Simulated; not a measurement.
# Levels of theory for the phonons of RbLiPdC2 (built on the sites of a database entry of Rb2PdC2), part 4 of 4

Wanted: the same phonon run on RbLiPdC2 (built on the sites of a database entry of Rb2PdC2) at several levels of theory.

DFT PBEsol, scalar-relativistic, plane waves, PAW (the session's first sound run).

So far, highest optical mode at the zone centre (no LO-TO term) (cm⁻¹): step 5 (phonons at this level, cutoff 420 eV, task phonons by …, PBEsol, PAW) 1837; step 7 (LDA, PAW, cell volume -4.6 %) 1868; step 9 (PBE, PAW, cell volume +5.3 %) 1826; step 11 (RPBE, PAW, cell volume +11.0 %) 1806; step 13 (revPBE, PAW, cell volume +9.8 %) 1810.

The structure was built from a prototype and need not be the compound's stable phase.

**14. Relaxation at the next level, cutoff 500 eV, level r2SCAN+rVV10, PAW**

The meta-GGA r2SCAN uses the kinetic energy density and often gives cells nearer experiment than a GGA. The rVV10 kernel adds long-range dispersion to the meta-GGA, which matters where layers or molecules are weakly bound. The cell is relaxed at this level first, starting from the base cell; the level goes from PBEsol, PAW to r2SCAN+rVV10, PAW, with a cutoff of 500 eV. More than one thing changes, so a shift can't be laid on one alone.

This step: DFT r2SCAN+rVV10, scalar-relativistic, plane waves, PAW.

input.yaml

```yaml
crystal:
  lattice:
    - [4.9020718397, -2.9553e-06, 0.0]
    - [-2.4510333605, 4.245320222, 0.0]
    - [0.0, 0.0, 5.1991044126]
  atoms:
    - { symbol: Rb, position: [0.3333333333, 0.6666666667, 0.3222507774] }
    - { symbol: Li, position: [0.6666666667, 0.3333333333, 0.7998857971] }
    - { symbol: Pd, position: [0.0, 0.0, -0.042929062] }
    - { symbol: C, position: [0.0, 0.0, 0.3384919836] }
    - { symbol: C, position: [0.0, 0.0, 0.5823005041] }
kpoints:
  mp_grid: { grid: [6, 6, 6] }
hamiltonian:
  xc: r2scan
  dispersion: rvv10
scf:
  occupations: { method: fixed }
output:
  forces: true
  stress: true
  eigenvalues: true
  write_density: true
  write_potential: true
  elf: true
  volumetric_format: npy
relax:
  adjacent_minimum: "off"
  f_tol: 0.001
  max_steps: 60
  cell: { stress_tol: 0.01 }
```

Command:

```sh
$ dft run input.yaml --threads 8 --pin off --max-ram 14336MiB --backend cpu --events-out ev --progress --plain --runs-dir out
```

Numbers of over 12 decimals in the logs are rounded to 6 here.

The program printed:

```text
[...]
Crystal: 5 atoms, lattice volume = 108.198 Å³
Basis set: ecut = 500 eV, 2749 PW (Γ), exchange–correlation on 160×160×180 points (64 copies of the dense FFT grid, shifted against one another)
Bands: 24, of which v1, the nominal top of the filled ones, is band 19 counted from 1 (18 counted from 0)
Symmetry: 6 space group operations
[...]
- [-2.450772, 4.244868, 8.306235099225823e-19]
    - [0, 1.0172380729965711e-18, 5.227145]
  atoms:
    - { symbol: Rb, position: [0.333333, 0.666667, 0.310229] }
    - { symbol: Li, position: [0.666667, 0.333333, 0.783500] }
    - { symbol: Pd, position: [1.9411400000011998e-19, 3.882275946152472e-19, -0.034363] }
    - { symbol: C, position: [2.561195068755124e-19, 5.12238478874588e-19, 0.349794] }
    - { symbol: C, position: [1.935205201129007e-19, 3.8704063608022293e-19, 0.590840] }
[key lines of the parts left out:]
SCF converged after 7 iterations
Free energy (F): -10967.940239 eV
Fermi energy:    4.445174 eV
P = ⅓ Tr σ = 0.0012 GPa (0.012 kbar)
```

It took 49 s on 8 threads of Arm Neoverse V2, shared host; peak memory 0.8 GiB.

The volume is 21.75 Å³/atom, +0.5 % against the base level.

**15. Phonons at this level, cutoff 500 eV, task phonons by finite displacements**

Phonons at this level's own cell. They come from finite displacements.

input.yaml

```yaml
crystal:
  lattice:
    - [4.9015500307, -2.955e-06, 0.0]
    - [-2.4507724563, 4.244868322, 0.0]
    - [0.0, 0.0, 5.2271452377]
  atoms:
    - { symbol: Rb, position: [0.3333333333, 0.6666666667, 0.310228744] }
    - { symbol: Li, position: [0.6666666667, 0.3333333333, 0.7834997239] }
    - { symbol: Pd, position: [0.0, 0.0, -0.0343630399] }
    - { symbol: C, position: [0.0, 0.0, 0.3497942356] }
    - { symbol: C, position: [0.0, 0.0, 0.5908403366] }
kpoints:
  mp_grid: { grid: [6, 6, 6] }
hamiltonian:
  xc: r2scan
  dispersion: rvv10
scf:
  occupations: { method: fixed }
output:
  eigenvalues: true
phonons:
  method: fd
  supercell: [1, 1, 1]
```

The program printed:

```text
[...]
Crystal: 5 atoms, lattice volume = 108.758 Å³
Basis set: ecut = 500 eV, 2761 PW (Γ), exchange–correlation on 360×360×405 points (729 copies of the dense FFT grid, shifted against one another)
Bands: 24, of which v1, the nominal top of the filled ones, is band 19 counted from 1 (18 counted from 0)
Symmetry: 6 space group operations
k-points: 34 of 216 (time reversal used)
[...]
largest difference from the sums on the solved wave vectors: F 5.40e-1 eV, S 7.98e-4 and C_V 2.58e-4 eV/K
  zero-point energy: 0.293030 eV/cell   skipped modes (ω ≤ 0): 3   left out of the sums: 7.41e-5 of the cell's modes: C_V's classical limit lies that fraction below 3 k_B per atom; for a crystal, a wire or a layer, F and S can be off by more, and a phonons.interpolated_qmesh denser along its periods is the remedy for the sampling
[key lines of the parts left out:]
SCF converged after 2 iterations
Free energy (F): -10967.940240 eV
Fermi energy:    4.445174 eV
```

It took 3.8 min on 8 threads; peak memory 3.5 GiB.

The highest optical mode at the zone centre (no LO-TO term) is 1875.2 cm⁻¹, +37.8 cm⁻¹ against the base run, at a volume +0.5 % from the base. Acoustic zeros apart, the lowest mode solved is real, 45.6 cm⁻¹.

**16. Side by side**

Times are for 8 threads of Arm Neoverse V2, shared host. The runs compared:

```tsv
no.	level	highest optical mode at the zone centre (no LO-TO term) (cm⁻¹)	volume per atom (Å³)	lowest optical zone-centre mode (cm⁻¹)	time	memory (GiB)
1	PBEsol, PAW	1837	21.64	40.93	78 s	3.4
2	LDA, PAW	1868	20.64	44.18	75 s	3.3
3	PBE, PAW	1826	22.80	32.37	83 s	3.5
4	RPBE, PAW	1806	24.02	18.97	94 s	3.6
5	revPBE, PAW	1810	23.75	24.83	92 s	3.6
6	r2SCAN+rVV10, PAW	1875	21.75	45.65	3.8 min	3.5
```

**17. The ladder**

All rungs together, with their cost.

Cost is the CPU time of the rung's last relaxation and its phonon run, which differ in method or in what they compute, so the costs are not like for like. Ladder, by row:

```tsv
level	volume (Å³/atom)	gap on mesh (eV)	highest optical mode at Γ (cm⁻¹)	lowest solved mode, acoustic zeros apart (cm⁻¹)	highest frequency (cm⁻¹)	zero-point energy (eV/cell)	mean ε∞	core-minutes
PBEsol, PAW	21.64	0.976	1837	40.9	–	–	6.856	10.1
LDA, PAW	20.64	1.03	1868	44.2	–	–	6.873	11.2
PBE, PAW	22.8	0.945	1826	32.4	–	–	6.65	12.7
RPBE, PAW	24.02	0.913	1806	19	–	–	6.561	14.3
revPBE, PAW	23.75	0.938	1810	24.8	–	–	6.514	14.2
r2SCAN+rVV10, PAW	21.75	1.239	1875	45.6	–	–	–	35.9
```

**18. Results**

```json
{
 "highest optical mode at the zone centre (no LO-TO term), PBEsol, PAW": "1837 cm⁻¹",
 "highest optical mode at the zone centre (no LO-TO term), LDA, PAW": "1868 cm⁻¹",
 "highest optical mode at the zone centre (no LO-TO term), PBE, PAW": "1826 cm⁻¹",
 "highest optical mode at the zone centre (no LO-TO term), RPBE, PAW": "1806 cm⁻¹",
 "highest optical mode at the zone centre (no LO-TO term), revPBE, PAW": "1810 cm⁻¹",
 "highest optical mode at the zone centre (no LO-TO term), r2SCAN+rVV10, PAW": "1875 cm⁻¹"
}
```

Across the rungs the highest optical mode at the zone centre (no LO-TO term) spans 1806 cm⁻¹ (RPBE, PAW) to 1875 cm⁻¹ (r2SCAN+rVV10, PAW), a spread of 3.8 % of the base value, while the cell spans 20.64 (LDA, PAW) to 24.02 Å³/atom (RPBE, PAW). The phonon runs cost from 9.2 min (LDA, PAW) to 30 min (r2SCAN+rVV10, PAW) of CPU time. The rungs differ in method, mesh or in what they compute (field response, Raman tensors), so these times are not like for like. The lowest optical mode at Γ spans 19 cm⁻¹ (RPBE, PAW) to 46 cm⁻¹ (r2SCAN+rVV10, PAW). With the field response the log warns that the k mesh is coarse for the force constants too, so the frequencies may not be converged. In at least one run the field response is not settled by the k meshes in reach, so its dielectric tensor, Born charges and longitudinal modes are rough. The starting cell was built on a prototype and not taken from a measurement, so the phase need not exist. These are harmonic frequencies at zero temperature: anharmonic shifts, linewidths and thermal expansion are left out.

[Logs are printed without paths, hosts, clocks, repeated set-up lines and the standing remarks that a program may print on its own settings, such as how far it seeks lower states.]

[Hosts, paths, dates, database ids (printed as entryN), source tags and the programs' standing remarks are cut or masked in the printed files.]
